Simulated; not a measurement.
# MoSeS (2H monolayer (Janus)): band edges against the vacuum level

How far do hybrids and GW move each band edge of MoSeS (2H monolayer (Janus)) on an absolute scale?

Program: an electronic-structure code. Level of theory: density functionals and G0W0, plane waves, PAW, Coulomb interaction cut off across the vacuum. Results are calculated unless marked as measured.

## Step 1: Set-up

The cell holds 3 atoms: 1 Mo, 1 S and 1 Se. Cell: a = 3.252 Å, b = 3.252 Å, c = 29.700 Å, α = 90.0°, β = 90.0°, γ = 120.0°. Vacuum lies along c.

The structure was relaxed with PBE. The runs that relaxed it are not among those shown. The Coulomb interaction is cut off across the vacuum.

## Step 2: PBE, 6×6×1 mesh

Levels along a band path, at the cheap level, show where the edges lie and whether the meshes to come will hold them.

This step: DFT, PBE, plane waves, PAW; PAW set soft_1.

The input, input.yaml:

```yaml
crystal:
  lattice:
    - [3.2515925541, 0.0, 0.0]
    - [-1.625796277, 2.8159617546, 0.0]
    - [0.0, 0.0, 29.7]
  atoms:
    - { symbol: Mo, position: [0.3333333333, 0.6666666667, 0.5029576217] }
    - { symbol: S, position: [0.6666666667, 0.3333333333, 0.554386657] }
    - { symbol: Se, position: [0.6666666667, 0.3333333333, 0.445613343] }
  periodic: [true, true, false]
kpoints:
  mp_grid: { grid: [6, 6, 1] }
  band_path:
    path:
      - [0, 0, 0]
      - [0.5, 0, 0]
      - [0.3333333333333, 0.3333333333333, 0]
      - [0, 0, 0]
    npoints: 10
hamiltonian:
  xc: pbe
  pseudopotentials: { kind: paw, paw: { folder: soft_1 } }
scf:
  occupations: { method: fermi_dirac, width: 0.02 }
  n_extra_bands: 5
output:
  eigenvalues: true
  write_density: true
  write_potential: true
  elf: true
  volumetric_format: npy
```

On the command line:

```sh
$ dft run input.yaml --threads 4 --pin off --max-ram 17510MiB --backend cpu --events-out ev --progress --plain --runs-dir out
```

Numbers of over 12 decimals in the logs are rounded to 6 here.

The log of the run:

```text
scf.n_extra_bands = 5 over 18 filled bands (N_el = 36.0): the run solves 23 bands
Engine: dft, aarch64-unknown-linux-gnu
Pseudopotentials: kind: paw
Pseudopotential: Mo, paw, valence charge 14, recommended cutoff 420 eV (normal), soft_1/Mo.paw
Pseudopotential: S, paw, valence charge 6, recommended cutoff 420 eV (normal), soft_1/S.paw
Pseudopotential: Se, paw, valence charge 16, recommended cutoff 420 eV (normal), soft_1/Se.paw
Functional definition: PBE
  parameter kappa = 0.804
  parameter beta = 0.066725
  exchange = pbe_x(kappa = kappa, mu = beta*pi^2/3)
  correlation = pbe_c(beta = beta)
Crystal: 3 atoms, lattice volume = 271.944 Å³
Basis set: ecut = 420 eV, 5427 PW (Γ)
Bands: 23, of which v1, the nominal top of the filled ones, is band 18 counted from 1 (17 counted from 0)
Symmetry: 6 space group operations
Space group: P3m1 (ITA 156), of the structure as read, at distance tolerance 6.5e-5 Å
k-points: 7 of 36 (time reversal used)
Non-local potential: Mo, projectors of the file, l = 0: 3, l = 1: 2, l = 2: 2, l = 3: 1
Non-local potential: S, projectors of the file, l = 0: 2, l = 1: 2, l = 2: 1
Non-local potential: Se, projectors of the file, l = 0: 2, l = 1: 2, l = 2: 3, l = 3: 1
PAW form: soft (Blöchl's): semilocal exchange-correlation on the pseudo side does not see the compensation charge
PAW one-centre angular grid: Mo, 590 points (default); XC on 64 Gauss nodes
PAW one-centre angular grid: S, 110 points (default); XC on 64 Gauss nodes
PAW one-centre angular grid: Se, 590 points (default); XC on 64 Gauss nodes
Initial density: superposition of atomic densities (neutral atoms: chi_scale 0, normalization atom)
Initial wavefunctions: pseudopotential atomic-orbital guess
Functional: x = pbe(κ = 0.804, μ = 0.219515), c = pbe(β = 0.066725)
SCF iter   1: F=—  HF=-11330.822465 eV  |F-HF|=—  |Δ(HF+E_count)|=         —  Δρ=3.67e-2  dr2=5.83e0  ethr=3.10e-3  ⟨swp⟩=17.1  Hψ=1448  notcnv=0
preconditioner: auto → Resta (q_TF=auto, 1.948 Å⁻¹)  ε∞=2.1  [insulator: Δε(μ)=1.687 eV  Ē_g=9.240 eV  σ=0.020 eV  W_gap=1.00  n_scr=18 (ndim 8)  ℏωp=9.6 eV  f_vac=0.758  D(μ)=0.00/eV (n_scr^D=0)  ε∞_Penn≈2.1  vacuum switching on, ρ_ref=6.2e-3 e/Å³]
SCF iter   2: F=—  HF=-11330.542231 eV  |F-HF|=—  |Δ(HF+E_count)|=   2.80e-1  Δρ=3.06e-2  dr2=8.05e0  ethr=3.10e-3  ⟨swp⟩=4.9  Hψ=520  notcnv=0  defer=7
SCF iter   3: F=—  HF=-11329.603611 eV  |F-HF|=—  |Δ(HF+E_count)|=   9.39e-1  Δρ=1.10e-2  dr2=3.46e-1  ethr=3.10e-3  ⟨swp⟩=4.7  Hψ=418  notcnv=0  defer=6
SCF iter   4: F=—  HF=-11329.537888 eV  |F-HF|=—  |Δ(HF+E_count)|=   6.57e-2  Δρ=2.77e-3  dr2=1.73e-2  ethr=9.61e-4  ⟨swp⟩=3.0  Hψ=312  notcnv=0  defer=7
SCF iter   5: F=—  HF=-11329.539158 eV  |F-HF|=—  |Δ(HF+E_count)|=   1.27e-3  Δρ=8.56e-4  dr2=9.94e-3  ethr=4.80e-5  ⟨swp⟩=3.7  Hψ=373  notcnv=0  defer=7
SCF iter   6: F=—  HF=-11329.538662 eV  |F-HF|=—  |Δ(HF+E_count)|=   4.96e-4  Δρ=4.65e-4  dr2=3.55e-3  ethr=2.76e-5  ⟨swp⟩=3.3  Hψ=253  notcnv=0  defer=7
SCF iter   7: F=—  HF=-11329.538420 eV  |F-HF|=—  |Δ(HF+E_count)|=   2.42e-4  Δρ=2.14e-4  dr2=5.87e-4  ethr=9.86e-6  ⟨swp⟩=2.0  Hψ=210  notcnv=0  defer=7
SCF iter   8: F=—  HF=-11329.538404 eV  |F-HF|=—  |Δ(HF+E_count)|=   1.63e-5  Δρ=5.24e-5  dr2=9.65e-6  ethr=1.63e-6  ⟨swp⟩=2.3  Hψ=228  notcnv=0  defer=7
SCF iter   9: F=—  HF=-11329.538306 eV  |F-HF|=—  |Δ(HF+E_count)|=   9.75e-5  Δρ=1.92e-5  dr2=6.25e-6  ethr=2.68e-8  ⟨swp⟩=3.7  Hψ=335  notcnv=0  defer=7
SCF iter  10: F=—  HF=-11329.538306 eV  |F-HF|=—  |Δ(HF+E_count)|=   7.46e-7  Δρ=5.37e-6  dr2=3.84e-7  ethr=1.74e-8  ⟨swp⟩=2.4  Hψ=213  notcnv=0  defer=7
SCF iter  11: F=-11329.538306 eV  HF=-11329.538306 eV  |F-HF|=1.46e-8  |Δ(HF+E_count)|=   3.71e-8  Δρ=1.54e-6  dr2=1.38e-8  ethr=2.78e-10  ⟨swp⟩=17.0  Hψ=779  notcnv=0
SCF 1 converged in 11 iterations: F = -11329.538306 eV  dr2 = 1.38e-8
[...]
NSCF: frozen V_eff on 31 k-points
WARN: The output density's exchange-correlation potential varies sharply where the density is thin. Do not read a vacuum level from v_tot or v_xc, or from such a field of the output density. On a cell that repeats whose density bears no net charge and no dipole along the vacuum's axis use v_es (v_loc + v_h of the components); under efield.dipole_correction with no amplitude use v_es + v_field, which holds any externa [...]
SCF converged after 11 iterations
Free energy (F): -11329.538306 eV
Harris-Foulkes:  -11329.538306 eV  (|F-HF|=1.46e-8)
Internal energy: -11329.538306 eV  (E = F + TS)
E sigma→0 (E₀):  -11329.538306 eV
Fermi energy:    -4.867643 eV
--- Per-component energies (eV) ---
  E_band       = -1097.027861
  E_kinetic    = 638.005649
  E_local      = -79762.777629  (includes V_loc(G=0)·N_el)
  E_nonlocal   = -171.643558
  E_hartree    = 39474.602856
  E_xc         = -350.260180
  E_vxc        = -392.850537  (∫ρ·V_xc dr)
  E_paw        = -5950.145483  (= ΣΔE_a)
  E_vpaw       = -356.953674  (= ΣTr[D̂ρ^β])
  E_aug_tail   = -0.000329  (compensation charges beyond the density's cutoff)
  E_ewald      = 34792.680369
  E_smearing   = -0.000000  (= −TS)
  E_closure    = 0.000000  (closes the sum)
  Σ components = -11329.538306   (vs F -11329.538306, Δ=0.00e0)
--- Band table (eV; the first three rows and the last of 7) ---
  k-point 0: bands = [... 14 lower, -7.5294, -6.8457, -6.8457, -5.6425, -2.8445, -2.8445, -2.5206, -2.5206, ... 1 higher]
  k-point 1: bands = [... 14 lower, -7.8895, -7.2059, -6.7722, -5.8849, -3.5227, -3.0863, -3.0002, -2.2894, ... 1 higher]
  k-point 2: bands = [... 14 lower, -8.3176, -7.3118, -6.7587, -6.5299, -3.5671, -3.5266, -2.3954, -1.6628, ... 1 higher]
  k-point 6: bands = [... 14 lower, -9.0940, -8.5163, -7.7324, -5.6562, -4.0929, -2.8045, -2.3455, -1.0589, ... 1 higher]
```

Elapsed: 4.6 s, on 4 threads of Arm Neoverse V1, shared host; peak memory 0.52 GiB.

Numbers from this step:

```
filled bands                    : 18
gap                             : 1.550 eV
valence top at                  : Γ
conduction bottom at            : K
least direct gap                : 1.563 eV
cell height                     : 29.70 Å
thickness between outer atoms   : 3.231 Å
ionisation potential (top face) : 6.021 eV
electron affinity (top face)    : 4.472 eV
```

The gap is indirect, with the least direct gap 0.014 eV higher.

Planar mean of the electrostatic potential energy against height above the sheet's middle:

height above the sheet's middle (Å), planar mean of the electrostatic potential energy (eV) and a bar from the least value:
```
       -8       -0.4 #############################
       -7       -0.4 #############################
       -6       -0.4 #############################
       -5       -0.4 #############################
       -4       -0.4 #############################
       -3       -1.3 ############################
       -2       -8.8 ##################
       -1      -10.5 ################
        0      -22.3 
        1      -12.0 ##############
        2      -10.6 ###############
        3       -0.3 #############################
        4        0.4 ##############################
        5        0.4 ##############################
        6        0.4 ##############################
        7        0.4 ##############################
        8        0.4 ##############################
```

## Step 3: r2SCAN, 9×9×1 mesh

r2SCAN sits between gradient functionals and hybrids in what it does to gaps, at little more than semilocal cost.

This step: DFT, r2SCAN, plane waves, PAW; PAW set soft_1.

The input, input.yaml:

```yaml
crystal:
  lattice:
    - [3.2515925541, 0.0, 0.0]
    - [-1.625796277, 2.8159617546, 0.0]
    - [0.0, 0.0, 29.7]
  atoms:
    - { symbol: Mo, position: [0.3333333333, 0.6666666667, 0.5029576217] }
    - { symbol: S, position: [0.6666666667, 0.3333333333, 0.554386657] }
    - { symbol: Se, position: [0.6666666667, 0.3333333333, 0.445613343] }
  periodic: [true, true, false]
kpoints:
  mp_grid: { grid: [9, 9, 1] }
  band_path:
    path: [[0.0, 0.0, 0.0], [0.5, 0.0, 0.0], [0.3333333333, 0.3333333333, 0.0]]
    npoints: 1
hamiltonian:
  xc: r2scan
  pseudopotentials: { kind: paw, paw: { folder: soft_1 } }
scf:
  occupations: { method: fixed }
  n_extra_bands: 5
output:
  eigenvalues: true
```

The log of the run:

```text
[...]
Crystal: 3 atoms, lattice volume = 271.944 Å³
Basis set: ecut = 500 eV, 6811 PW (Γ), exchange–correlation on 96×96×900 points (64 copies of the dense FFT grid, shifted against one another)
Bands: 23, of which v1, the nominal top of the filled ones, is band 18 counted from 1 (17 counted from 0)
Symmetry: 6 space group operations
[...]
k-points: 12 of 81 (time reversal used)
[...]
SCF iter   1: F=—  HF=-11355.284207 eV  |F-HF|=—  |Δ(HF+E_count)|=         —  Δρ=3.81e-2  dr2=6.43e0  dr2_τ=2.75e-1  ethr=3.10e-3  ⟨swp⟩=7.8  Hψ=1619  notcnv=0  defer=30
[...]
SCF iter  11: F=-11354.092382 eV  HF=-11354.092382 eV  |F-HF|=1.77e-8  |Δ(HF+E_count)|=   1.41e-7  Δρ=1.41e-6  dr2=8.00e-9  dr2_τ=2.70e-10  ethr=2.78e-10  ⟨swp⟩=21.2  Hψ=2016  notcnv=0
SCF 1 converged in 11 iterations: F = -11354.092382 eV  dr2 = 8.00e-9
[...]
NSCF: frozen V_eff on 3 k-points
SCF converged after 11 iterations
Free energy (F): -11354.092382 eV
[...]
Internal energy: -11354.092382 eV  (E = F + TS)
E sigma→0 (E₀):  -11354.092382 eV
Fermi energy:    -5.841053 eV
[...]
--- Band table (eV; the first three rows and the last of 12) ---
  k-point 0: bands = [... 14 lower, -7.8595, -7.1521, -7.1521, -5.8411, -2.8948, -2.8948, -2.6040, -2.6040, ... 1 higher]
  k-point 1: bands = [... 14 lower, -8.2550, -7.3754, -7.0258, -5.9301, -3.2233, -3.0556, -2.8708, -2.5831, ... 1 higher]
  k-point 2: bands = [... 14 lower, -8.3075, -7.5000, -7.2464, -6.3711, -3.7518, -3.3137, -2.9441, -2.0699, ... 1 higher]
  k-point 11: bands = [... 14 lower, -9.4829, -8.8764, -8.0960, -5.8753, -4.2153, -2.8226, -2.3814, -0.9906, ... 1 higher]
```

The job ended after 8.2 s (4 threads; peak memory 0.95 GiB).

Numbers from this step:

- gap: 1.626 eV
- valence top at: Γ
- conduction bottom at: K
- least direct gap: 1.660 eV
- cell height: 29.70 Å
- thickness between outer atoms: 3.231 Å
- ionisation potential (top face): 6.218 eV
- electron affinity (top face): 4.592 eV

The gap stands +0.08 eV against PBE.

## Step 4: HSE06, 6×6×1 mesh

HSE06 mixes in a quarter of exact exchange at short range. Exchange couples all pairs of k points, which makes a full band path dear, so levels are read on the mesh and at chosen points.

This step: DFT, HSE06, plane waves, PAW; PAW set soft_1.

input.yaml: that of step 3 with these lines changed.

```diff
@@ -11,3 +11,3 @@
 kpoints:
-  mp_grid: { grid: [9, 9, 1] }
+  mp_grid: { grid: [6, 6, 1] }
   band_path:
@@ -16,3 +16,3 @@
 hamiltonian:
-  xc: r2scan
+  xc: hse06
   pseudopotentials: { kind: paw, paw: { folder: soft_1 } }
@@ -21,3 +21,8 @@
   n_extra_bands: 5
+  convergence: { dr2_threshold: 1.0e-10 }
 output:
   eigenvalues: true
+  write_density: true
+  write_potential: true
+  elf: true
+  volumetric_format: npy
```

The log of the run:

```text
[...]
davidson cushion auto → on  (no smearing: the cushion is to keep the highest requested band from converging to the state above it; pin scf.eigensolver.cushion to override)
Crystal: 3 atoms, lattice volume = 271.944 Å³
Basis set: ecut = 420 eV, 5427 PW (Γ)
Bands: 23, of which v1, the nominal top of the filled ones, is band 18 counted from 1 (17 counted from 0)
Symmetry: 6 space group operations
[...]
k-points: 7 of 36 (time reversal used)
[...]
k-point 0: bands = [... 14 lower, -8.2630, -7.4305, -7.4305, -6.1172, -2.5616, -2.5616, -2.2471, -2.2471, ... 1 higher]
  k-point 1: bands = [... 14 lower, -8.6715, -7.8575, -7.4155, -6.4104, -3.3259, -2.8063, -2.7778, -1.9435, ... 1 higher]
  k-point 2: bands = [... 14 lower, -9.1162, -8.0336, -7.4067, -7.1264, -3.3908, -3.3548, -2.0454, -1.2308, ... 1 higher]
  k-point 6: bands = [... 14 lower, -10.0440, -9.3591, -8.5333, -6.0727, -4.0592, -2.4992, -2.0167, -0.5215, ... 1 higher]
  the weakly bound empty levels are not read free of the cell's end (exact_exchange)
[key lines of the parts left out:]
Free energy (F): -11333.487405 eV
Fermi energy:    -6.072738 eV
```

It took 49 s on 4 threads; peak memory 3.5 GiB; 3.1 min of CPU time.

Numbers from this step:

| Item | Value |
| --- | --- |
| gap | 2.014 eV |
| valence top at | K |
| conduction bottom at | K |
| least direct gap | 2.014 eV |
| ionisation potential (top face) | 6.467 eV |
| electron affinity (top face) | 4.454 eV |

The gap stands +0.46 eV against PBE, and the valence top moves to (0.333, 0.333, 0.000).

## Step 5: PBE0, 6×6×1 mesh

PBE0 differs from HSE06 by long-range exchange, so the pair shows what that tail is worth.

This step: DFT, PBE0, plane waves, PAW; PAW set soft_1.

input.yaml: that of step 4 with these lines changed.

```diff
@@ -16,3 +16,3 @@
 hamiltonian:
-  xc: hse06
+  xc: pbe0
   pseudopotentials: { kind: paw, paw: { folder: soft_1 } }
@@ -21,8 +21,3 @@
   n_extra_bands: 5
-  convergence: { dr2_threshold: 1.0e-10 }
 output:
   eigenvalues: true
-  write_density: true
-  write_potential: true
-  elf: true
-  volumetric_format: npy
```

The log of the run:

```text
[...]
Crystal: 3 atoms, lattice volume = 271.944 Å³
Basis set: ecut = 420 eV, 5427 PW (Γ)
Bands: 23, of which v1, the nominal top of the filled ones, is band 18 counted from 1 (17 counted from 0)
Symmetry: 6 space group operations
[...]
k-points: 7 of 36 (time reversal used)
[...]
k-point 0: bands = [... 14 lower, -8.6552, -7.7902, -7.7902, -6.4790, -2.2067, -2.2067, -1.8787, -1.8787, ... 1 higher]
  k-point 1: bands = [... 14 lower, -9.0615, -8.2313, -7.7813, -6.7748, -2.9757, -2.4538, -2.4184, -1.5750, ... 1 higher]
  k-point 2: bands = [... 14 lower, -9.5057, -8.4167, -7.7784, -7.5056, -3.0290, -3.0071, -1.6798, -0.8537, ... 1 higher]
  k-point 6: bands = [... 14 lower, -10.4476, -9.7528, -8.9223, -6.4160, -3.7392, -2.1402, -1.6360, -0.1342, ... 1 higher]
  the weakly bound empty levels are not read free of the cell's end (exact_exchange)
[key lines of the parts left out:]
Free energy (F): -11333.208514 eV
Fermi energy:    -6.415977 eV
```

The job ended after 47 s (4 threads; peak memory 3.5 GiB; 2.9 min of CPU time).

Numbers from this step:

```
gap                             : 2.677 eV
valence top at                  : K
conduction bottom at            : K
least direct gap                : 2.677 eV
ionisation potential (top face) : 6.815 eV
electron affinity (top face)    : 4.138 eV
```

The gap stands +1.13 eV against PBE, and the valence top moves to (0.333, 0.333, 0.000).

[end of part 1 of 2]

[Paths, hosts, dates, memory and timing lines, banners, echoed tables and standing remarks are left out of the program output.]

[Logs are printed without paths, hosts, clocks, repeated set-up lines and the standing remarks that a program may print on its own settings, such as how far it seeks lower states.]

[Runs of the session that timed out or met a known fault of the program may be left out.]

[Cells called generated may have been cut or substituted from an entry of the Crystallography Open Database or the Materials Project.]

[Hosts, paths, dates, database ids (printed as entryN), source tags and the programs' standing remarks are cut or masked in the printed files.]
